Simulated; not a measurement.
# I(V) of Ru(0001) / 4.5 Å / 1 layer Re(0001) / 4.5 Å / Ru(0001)

How does Ru(0001) / 4.5 Å / 1 layer Re(0001) / 4.5 Å / Ru(0001) conduct as the bias rises, and where does the voltage fall?

Program: an electronic-structure code. Level of theory: plane-wave DFT, PBE, PAW files; density and current solved under bias between two reservoirs (Landauer), atoms on ideal sites; PAW set soft_1. Results are calculated unless marked as measured.

## 1. The structure

The cell holds 25 atoms: 24 Ru and 1 Re. Cell: a = 2.706 Å, b = 2.706 Å, c = 70.101 Å, α = 90.0°, β = 90.0°, γ = 120.0°. It derives from Ru and Re. Regions: left lead, 12 atoms (12 Ru); right lead, 12 atoms (12 Ru); film, 1 atom (1 Re). Vacuum lies along c.

## 2. With a voltage probe of 100 meV

The density is solved on a 8×8 mesh with one point along the slab's normal, since vacuum closes the cell; the transmission takes a finer 16×16 mesh, because tunnelling weighs small parts of the zone. The current is taken at 300 K, and the energy step of 0.036 eV resolves that Fermi function; the density is filled with the wider smearing of 0.1 eV, which the coarser mesh needs. The outer part of each lead acts as a reservoir. The middle film gets a voltage probe: a level width of 0.1 eV and a Fermi level of its own, at which no net current enters it.

input.yaml

```yaml
crystal:
  lattice:
    - [2.7058, 0.0, 0.0]
    - [-1.3529, 2.3432915376, 0.0]
    - [0.0, 0.0, 70.1009]
  atoms:
    - { symbol: Ru, position: [0.3333333333, 0.6666666667, 0.0998560646] }
    - { symbol: Ru, position: [0.6666666667, 0.3333333333, 0.130397042] }
    - { symbol: Ru, position: [0.3333333333, 0.6666666667, 0.1609380193] }
    - { symbol: Ru, position: [0.6666666667, 0.3333333333, 0.1914789967] }
    - { symbol: Ru, position: [0.3333333333, 0.6666666667, 0.2220199741] }
    - { symbol: Ru, position: [0.6666666667, 0.3333333333, 0.2525609514] }
    - { symbol: Ru, position: [0.3333333333, 0.6666666667, 0.2831019288] }
    - { symbol: Ru, position: [0.6666666667, 0.3333333333, 0.3136429062] }
    - { symbol: Ru, position: [0.3333333333, 0.6666666667, 0.3441838835] }
    - { symbol: Ru, position: [0.6666666667, 0.3333333333, 0.3747248609] }
    - { symbol: Ru, position: [0.3333333333, 0.6666666667, 0.4052658382] }
    - { symbol: Ru, position: [0.6666666667, 0.3333333333, 0.4358068156] }
    - { symbol: Re, position: [0.3333333333, 0.6666666667, 0.5] }
    - { symbol: Ru, position: [0.6666666667, 0.3333333333, 0.5641931844] }
    - { symbol: Ru, position: [0.3333333333, 0.6666666667, 0.5947341618] }
    - { symbol: Ru, position: [0.6666666667, 0.3333333333, 0.6252751391] }
    - { symbol: Ru, position: [0.3333333333, 0.6666666667, 0.6558161165] }
    - { symbol: Ru, position: [0.6666666667, 0.3333333333, 0.6863570938] }
    - { symbol: Ru, position: [0.3333333333, 0.6666666667, 0.7168980712] }
    - { symbol: Ru, position: [0.6666666667, 0.3333333333, 0.7474390486] }
    - { symbol: Ru, position: [0.3333333333, 0.6666666667, 0.7779800259] }
    - { symbol: Ru, position: [0.6666666667, 0.3333333333, 0.8085210033] }
    - { symbol: Ru, position: [0.3333333333, 0.6666666667, 0.8390619807] }
    - { symbol: Ru, position: [0.6666666667, 0.3333333333, 0.869602958] }
    - { symbol: Ru, position: [0.3333333333, 0.6666666667, 0.9001439354] }
kpoints:
  mp_grid: { grid: [8, 8, 1] }
hamiltonian:
  xc: pbe
  pseudopotentials: { kind: paw, paw: { folder: soft_1 } }
scf:
  occupations: { method: fermi_dirac, width: 0.1 }
  max_iter: 80
output:
  current_voltage:
    leads: [[5, 7], [18, 20]]
    bias: [0.5]
    kmesh: [16, 16]
    de: 0.036
    electrode_ends: [11, 13]
    voltage_probe: { sites: [12, 12], broadening: 0.1 }
  write_potential: true
  write_density: true
  volumetric_format: npy
```

Command:

```
> dft run input.yaml --threads 4 --pin off --max-ram 15360MiB --backend cpu --events-out ev --progress --plain --runs-dir out
```

Numbers of over 12 decimals in the logs are rounded to 6 here.

Log:

```text
Engine: dft, aarch64-unknown-linux-gnu
Pseudopotentials: kind: paw
Pseudopotential: Ru, paw, valence charge 16, recommended cutoff 420 eV (normal), soft_1/Ru.paw
Pseudopotential: Re, paw, valence charge 15, recommended cutoff 420 eV (normal), soft_1/Re.paw
Functional definition: PBE
  parameter kappa = 0.804
  parameter beta = 0.066725
  exchange = pbe_x(kappa = kappa, mu = beta*pi^2/3)
  correlation = pbe_c(beta = beta)
Crystal: 25 atoms, lattice volume = 444.473 Å³
Basis set: ecut = 420 eV, 8797 PW (Γ)
Bands: 240, of which v1, the nominal top of the filled ones, is band 200 counted from 1 (199 counted from 0)
Symmetry: 12 space group operations
Space group: P-6m2 (ITA 187), of the structure as read, at distance tolerance 7.6e-5 Å
k-points: 10 of 64 (time reversal used)
Non-local potential: Ru, projectors of the file, l = 0: 3, l = 1: 2, l = 2: 2, l = 3: 1
Non-local potential: Re, projectors of the file, l = 0: 3, l = 1: 2, l = 2: 2, l = 3: 1
PAW form: soft (Blöchl's): semilocal exchange-correlation on the pseudo side does not see the compensation charge
PAW one-centre angular grid: Ru, 590 points (default); XC on 64 Gauss nodes
PAW one-centre angular grid: Re, 590 points (default); XC on 64 Gauss nodes
Initial wavefunctions: pseudopotential atomic-orbital guess
Functional: x = pbe(κ = 0.804, μ = 0.219515), c = pbe(β = 0.066725)
SCF iter   1: F=—  HF=-151968.331725 eV  |F-HF|=—  |Δ(HF+E_count)|=         —  Δρ=1.05e-1  dr2=9.52e1  ethr=3.10e-3  ⟨swp⟩=6.8  Hψ=8805  notcnv=0  defer=15
preconditioner: auto → LDOS  [metal: Δε(μ)=0.047 eV  Ē_g=5.188 eV  σ=0.100 eV  W_gap=0.12  n_scr=58 (ndim 8)  ℏωp=24.8 eV  f_vac=0.189  D(μ)=20.05/eV (n_scr^D=200)  β→1.0]
SCF iter   2: F=—  HF=-151969.807078 eV  |F-HF|=—  |Δ(HF+E_count)|=    1.48e0  Δρ=1.09e-1  dr2=1.26e2  ethr=3.10e-3  ⟨swp⟩=3.6  Hψ=6554  notcnv=0  defer=22
SCF iter   3: F=—  HF=-151952.746460 eV  |F-HF|=—  |Δ(HF+E_count)|=    1.71e1  Δρ=7.69e-3  dr2=3.55e0  ethr=3.10e-3  ⟨swp⟩=2.8  Hψ=5473  notcnv=0  defer=22
SCF iter   4: F=—  HF=-151952.707301 eV  |F-HF|=—  |Δ(HF+E_count)|=   3.92e-2  Δρ=4.68e-3  dr2=3.54e-1  ethr=8.90e-4  ⟨swp⟩=2.0  Hψ=3781  notcnv=0  defer=22
SCF iter   5: F=—  HF=-151952.680189 eV  |F-HF|=—  |Δ(HF+E_count)|=   2.71e-2  Δρ=9.09e-4  dr2=8.03e-3  ethr=8.87e-5  ⟨swp⟩=2.2  Hψ=3404  notcnv=0  defer=22
SCF iter   6: F=—  HF=-151952.679198 eV  |F-HF|=—  |Δ(HF+E_count)|=   9.91e-4  Δρ=4.23e-4  dr2=1.39e-3  ethr=2.01e-6  ⟨swp⟩=3.0  Hψ=4487  notcnv=0  defer=22
SCF iter   7: F=—  HF=-151952.679344 eV  |F-HF|=—  |Δ(HF+E_count)|=   1.47e-4  Δρ=1.17e-4  dr2=3.42e-4  ethr=3.50e-7  ⟨swp⟩=2.2  Hψ=3667  notcnv=0  defer=22
SCF iter   8: F=—  HF=-151952.679382 eV  |F-HF|=—  |Δ(HF+E_count)|=   3.76e-5  Δρ=4.90e-5  dr2=1.36e-4  ethr=8.56e-8  ⟨swp⟩=2.1  Hψ=3371  notcnv=0  defer=22
SCF iter   9: F=—  HF=-151952.679391 eV  |F-HF|=—  |Δ(HF+E_count)|=   8.86e-6  Δρ=2.20e-5  dr2=1.17e-5  ethr=3.42e-8  ⟨swp⟩=2.0  Hψ=2706  notcnv=0  defer=22
SCF iter  10: F=—  HF=-151952.679901 eV  |F-HF|=—  |Δ(HF+E_count)|=   5.10e-4  Δρ=8.80e-6  dr2=9.54e-7  ethr=2.93e-9  ⟨swp⟩=2.1  Hψ=3387  notcnv=0  defer=22
SCF iter  11: F=—  HF=-151952.679901 eV  |F-HF|=—  |Δ(HF+E_count)|=   1.55e-7  Δρ=3.46e-6  dr2=5.08e-7  ethr=2.39e-10  ⟨swp⟩=2.4  Hψ=3513  notcnv=0  defer=22
SCF iter  12: F=—  HF=-151952.679901 eV  |F-HF|=—  |Δ(HF+E_count)|=   1.18e-8  Δρ=2.11e-6  dr2=1.88e-7  ethr=1.27e-10  ⟨swp⟩=2.2  Hψ=3366  notcnv=0  defer=22
SCF iter  13: F=-151952.679901 eV  HF=-151952.679901 eV  |F-HF|=2.83e-8  |Δ(HF+E_count)|=   5.97e-9  Δρ=7.39e-7  dr2=3.06e-8  ethr=2.51e-11  ⟨swp⟩=8.1  Hψ=5811  notcnv=0
SCF 1 converged in 13 iterations: F = -151952.679901 eV  dr2 = 3.06e-8
  greatest PAW one-centre occupation: 1.000 electrons in one spin orbital (limit 2), on the Ru atom at site 15 (counted from 0), in its partial waves of l = 0
bias +0 V, iteration  1: dr2 2.63e-1 eV, mean Fermi level 16.7442 eV
bias +0 V, iteration  2: dr2 8.31e-3 eV, mean Fermi level 16.7467 eV
bias +0 V, iteration  3: dr2 1.64e-3 eV, mean Fermi level 16.7465 eV
bias +0 V, iteration  4: dr2 2.06e-4 eV, mean Fermi level 16.7470 eV
bias +0 V, iteration  5: dr2 1.78e-5 eV, mean Fermi level 16.7472 eV
bias +0 V, iteration  6: dr2 1.90e-6 eV, mean Fermi level 16.7472 eV
bias +0 V, iteration  7: dr2 6.89e-8 eV, mean Fermi level 16.7473 eV
transmission: 150 of 1500 steps passed
transmission: 300 of 1500 steps passed
[...]
transmission: 1500 of 1500 steps passed
bias +0.5 V, iteration  1: dr2 6.16e2 eV, mean Fermi level 16.7653 eV
bias +0.5 V, iteration  2: dr2 1.71e2 eV, mean Fermi level 16.7543 eV
bias +0.5 V, iteration  3: dr2 1.42e-1 eV, mean Fermi level 16.7493 eV
bias +0.5 V, iteration  4: dr2 1.38e-1 eV, mean Fermi level 16.7479 eV
bias +0.5 V, iteration  5: dr2 6.49e-3 eV, mean Fermi level 16.7484 eV
bias +0.5 V, iteration  6: dr2 6.14e-4 eV, mean Fermi level 16.7483 eV
bias +0.5 V, iteration  7: dr2 2.32e-4 eV, mean Fermi level 16.7482 eV
bias +0.5 V, iteration  8: dr2 3.41e-5 eV, mean Fermi level 16.7481 eV
bias +0.5 V, iteration  9: dr2 2.18e-6 eV, mean Fermi level 16.7481 eV
bias +0.5 V, iteration 10: dr2 6.55e-8 eV, mean Fermi level 16.7481 eV
transmission: 159 of 1590 steps passed
transmission: 318 of 1590 steps passed
[...]
transmission: 1590 of 1590 steps passed
bias +0.5 V, iteration  1: dr2 9.20e-1 eV, mean Fermi level 16.7421 eV
bias +0.5 V, iteration  2: dr2 1.12e-1 eV, mean Fermi level 16.7416 eV
bias +0.5 V, iteration  3: dr2 1.22e-3 eV, mean Fermi level 16.7415 eV
bias +0.5 V, iteration  4: dr2 9.65e-5 eV, mean Fermi level 16.7414 eV
bias +0.5 V, iteration  5: dr2 5.55e-6 eV, mean Fermi level 16.7414 eV
bias +0.5 V, iteration  6: dr2 7.87e-7 eV, mean Fermi level 16.7414 eV
bias +0.5 V, iteration  7: dr2 4.72e-8 eV, mean Fermi level 16.7414 eV
transmission: 159 of 1590 steps passed
transmission: 318 of 1590 steps passed
[...]
transmission: 1590 of 1590 steps passed
bias +0.5 V, iteration  1: dr2 2.24e-1 eV, mean Fermi level 16.7445 eV
bias +0.5 V, iteration  2: dr2 4.03e-2 eV, mean Fermi level 16.7450 eV
bias +0.5 V, iteration  3: dr2 4.54e-4 eV, mean Fermi level 16.7451 eV
bias +0.5 V, iteration  4: dr2 3.36e-5 eV, mean Fermi level 16.7452 eV
bias +0.5 V, iteration  5: dr2 2.84e-6 eV, mean Fermi level 16.7452 eV
bias +0.5 V, iteration  6: dr2 2.85e-7 eV, mean Fermi level 16.7452 eV
bias +0.5 V, iteration  7: dr2 5.09e-8 eV, mean Fermi level 16.7452 eV
transmission: 159 of 1590 steps passed
transmission: 318 of 1590 steps passed
[...]
transmission: 1590 of 1590 steps passed
WARN: The output density's exchange-correlation potential varies sharply where the density is thin. Do not read a vacuum level from v_tot or v_xc, or from such a field of the output density. On a cell that repeats whose density bears no net charge and no dipole along the vacuum's axis use v_es (v_loc + v_h of the components); under efield.dipole_correction with no amplitude use v_es + v_field, which holds any externa [...]
SCF converged after 13 iterations
Free energy (F): -151952.679901 eV
Harris-Foulkes:  -151952.679901 eV  (|F-HF|=2.83e-8)
Internal energy: -151951.905704 eV  (E = F + TS)
E sigma→0 (E₀):  -151952.292802 eV
Entropy (-TS):   -0.774197 eV (-30.968 meV/atom)
Fermi energy:    16.738427 eV
--- Per-component energies (eV) ---
  E_band       = -4017.715762
  E_kinetic    = 11548.407038
  E_local      = -599718.647938  (includes V_loc(G=0)·N_el)
  E_nonlocal   = 9989.510376
  E_hartree    = 293308.493437
  E_xc         = -4426.300313
  E_vxc        = -5435.745963  (∫ρ·V_xc dr)
  E_paw        = -92742.068948  (= ΣΔE_a)
  E_vpaw       = -7018.210647  (= ΣTr[D̂ρ^β])
  E_aug_tail   = 0.015078  (compensation charges beyond the density's cutoff)
  E_ewald      = 230088.685567
  E_smearing   = -0.774197  (= −TS)
  E_closure    = -0.000000  (closes the sum)
  Σ components = -151952.679901   (vs F -151952.679901, Δ=0.00e0)
--- Band table (eV; the first three rows and the last of 10) ---
  k-point 0: bands = [... 196 lower, 15.5905, 15.7366, 15.7366, 15.7366, 15.7366, 15.7743, 16.0716, 16.0716, ... 36 higher]
  k-point 1: bands = [... 196 lower, 15.3273, 15.3727, 15.3727, 15.5324, 15.6293, 15.6293, 15.7419, 15.7462, ... 36 higher]
  k-point 2: bands = [... 196 lower, 16.0214, 16.0214, 16.1168, 16.1254, 16.1651, 16.2066, 16.2555, 16.2555, ... 36 higher]
  k-point 9: bands = [... 196 lower, 17.2052, 17.3944, 17.4001, 17.4113, 17.4137, 17.6590, 17.6590, 17.6940, ... 36 higher]
--- Current–voltage curve ---
  leads      : [5, 7] from 7.00 to 30.55 and [18, 20] from 39.55 to 63.10 Å, reservoirs outside 21.99 and 48.11
  electrodes : end at 30.55 and 39.55 Å
  density    : 429 bands, filled at a thermal energy of 1.000e-1 eV; current at 300 K
  bias (V)   current (A)   every other point   every other energy   edges, levels   drop (V)   electrons moved   misfit (meV)   iterations
        +0      0.0000e0            0.0000e0             0.0000e0        0.0000e0     +0.000            0.00e0           69.2   7
      +0.5     3.4375e-6           4.5581e-6            3.4442e-6       3.8256e-8     +0.436           3.01e-3           74.6   24
  At 0 V the conductance is 7.0247e-6 S, 1.1079e14 S/m².
```

Wall time 15 min (4 threads of Arm Neoverse V1, shared host); peak memory 4.8 GiB.

Numbers from this step:

* free energy: -151952.6799 eV
* energy at zero smearing: -151952.2928 eV
* Fermi energy: 16.74 eV
* conductance at 0 V: 1.11e14 S/m²
* conductance at 0 V per cell: 0.09066 G₀
* current at 0.5 V: 3.44e-6 A
* voltage drop at 0.5 V: 0.4360 V
* cell area: 6.340 Å²
* I/V at the lowest positive bias, per cell: 0.08873 G₀

Cell area 6.340 Å². Table of current through one cell, I by bias:

```
bias (V)  current through one cell, I (μA)
   0.000                                 0
   0.500                              3.44
```

Curves for up to five of the biases; the window between the two Fermi levels is ±V/2. Table of transmission per spin, zone mean by energy, zero at the mean Fermi level; read off at these points:

```
energy (eV)     0 V   0.5 V
     -0.540       -  0.0435
     -0.504       -  0.0335
     -0.468       -  0.0401
     -0.432       -  0.0443
     -0.396       -  0.0620
     -0.360       -  0.0932
     -0.324       -  0.0842
     -0.288  0.0764  0.0692
     -0.252  0.0917  0.0548
     -0.216   0.102  0.0521
     -0.180   0.114  0.0474
     -0.144   0.101  0.0480
     -0.108   0.100  0.0573
     -0.072  0.0942  0.0571
     -0.036  0.0755  0.0526
      0.000  0.0537  0.0557
      0.036  0.0464  0.0594
      0.072  0.0590  0.0646
      0.108  0.0523  0.0607
      0.144  0.0448  0.0520
      0.180  0.0457  0.0449
      0.216  0.0549  0.0459
      0.252   0.120  0.0405
      0.288   0.114  0.0406
      0.324       -  0.0417
      0.360       -  0.0406
      0.396       -  0.0247
      0.432       -  0.0237
      0.468       -  0.0228
      0.504       -  0.0287
      0.540       -  0.0247
```

Table of open channels of the leads at 0 V, zone mean by energy, zero at the Fermi level:

```
energy (eV)  channels left  channels right
     -0.288            1.5             1.5
     -0.252            1.5             1.5
     -0.216            1.5             1.5
     -0.180           1.55            1.55
     -0.144           1.45            1.45
     -0.108           1.45            1.45
     -0.072           1.45            1.45
     -0.036           1.48            1.48
      0.000           1.48            1.48
      0.036           1.31            1.31
      0.072           1.31            1.31
      0.108           1.34            1.34
      0.144           1.29            1.29
      0.180           1.34            1.34
      0.216           1.48            1.48
      0.252           1.48            1.48
      0.288           1.48            1.48
```

The Hartree potential energy less that at 0 V, planar mean, 0.5 V by z:

z (Å), Hartree potential energy less that at 0 V, planar mean, 0.5 V (eV) and a bar from the least value:
```
      2.5      0.118 ######################
      5.0      0.231 #############################
      7.5      0.248 ##############################
     10.0      0.247 ##############################
     12.5      0.244 ##############################
     15.0      0.240 ##############################
     17.5      0.233 #############################
     20.0      0.226 #############################
     22.5      0.214 ############################
     25.0      0.203 ###########################
     27.5      0.199 ###########################
     30.0      0.209 ############################
     32.5      0.107 ######################
     35.0      0.036 #################
     37.5     -0.069 ###########
     40.0     -0.213 ##
     42.5     -0.202 ###
     45.0     -0.214 ##
     47.5     -0.222 ##
     50.0     -0.232 #
     52.5     -0.237 #
     55.0     -0.244 
     57.5     -0.248 
     60.0     -0.251 
     62.5     -0.252 
     65.0     -0.238 #
     67.5     -0.129 #######
     70.0     -0.008 ###############
```

The biased cycles converged, and the potential of a lead differs from one period to the next by at most 75 meV, more than the few hundredths of an eV wanted.

By hand: at 0.5 V the transmission averages 0.0537 per spin between −V/2 and V/2, so I ≈ G0 T V = 7.748×10⁻⁵ S × 0.0537 × 0.5 V = 2.1e-6 A, against 3.4e-6 A from the program's sum. The listed transmission is the coherent part alone; the rest of the current passes by way of the voltage probe.

(Continued in part 2 of 2.)

[Logs are printed without paths, hosts, clocks, repeated set-up lines and the standing remarks that a program may print on its own settings, such as how far it seeks lower states.]

[Hosts, paths, dates, database ids (printed as entryN), source tags and the programs' standing remarks are cut or masked in the printed files.]
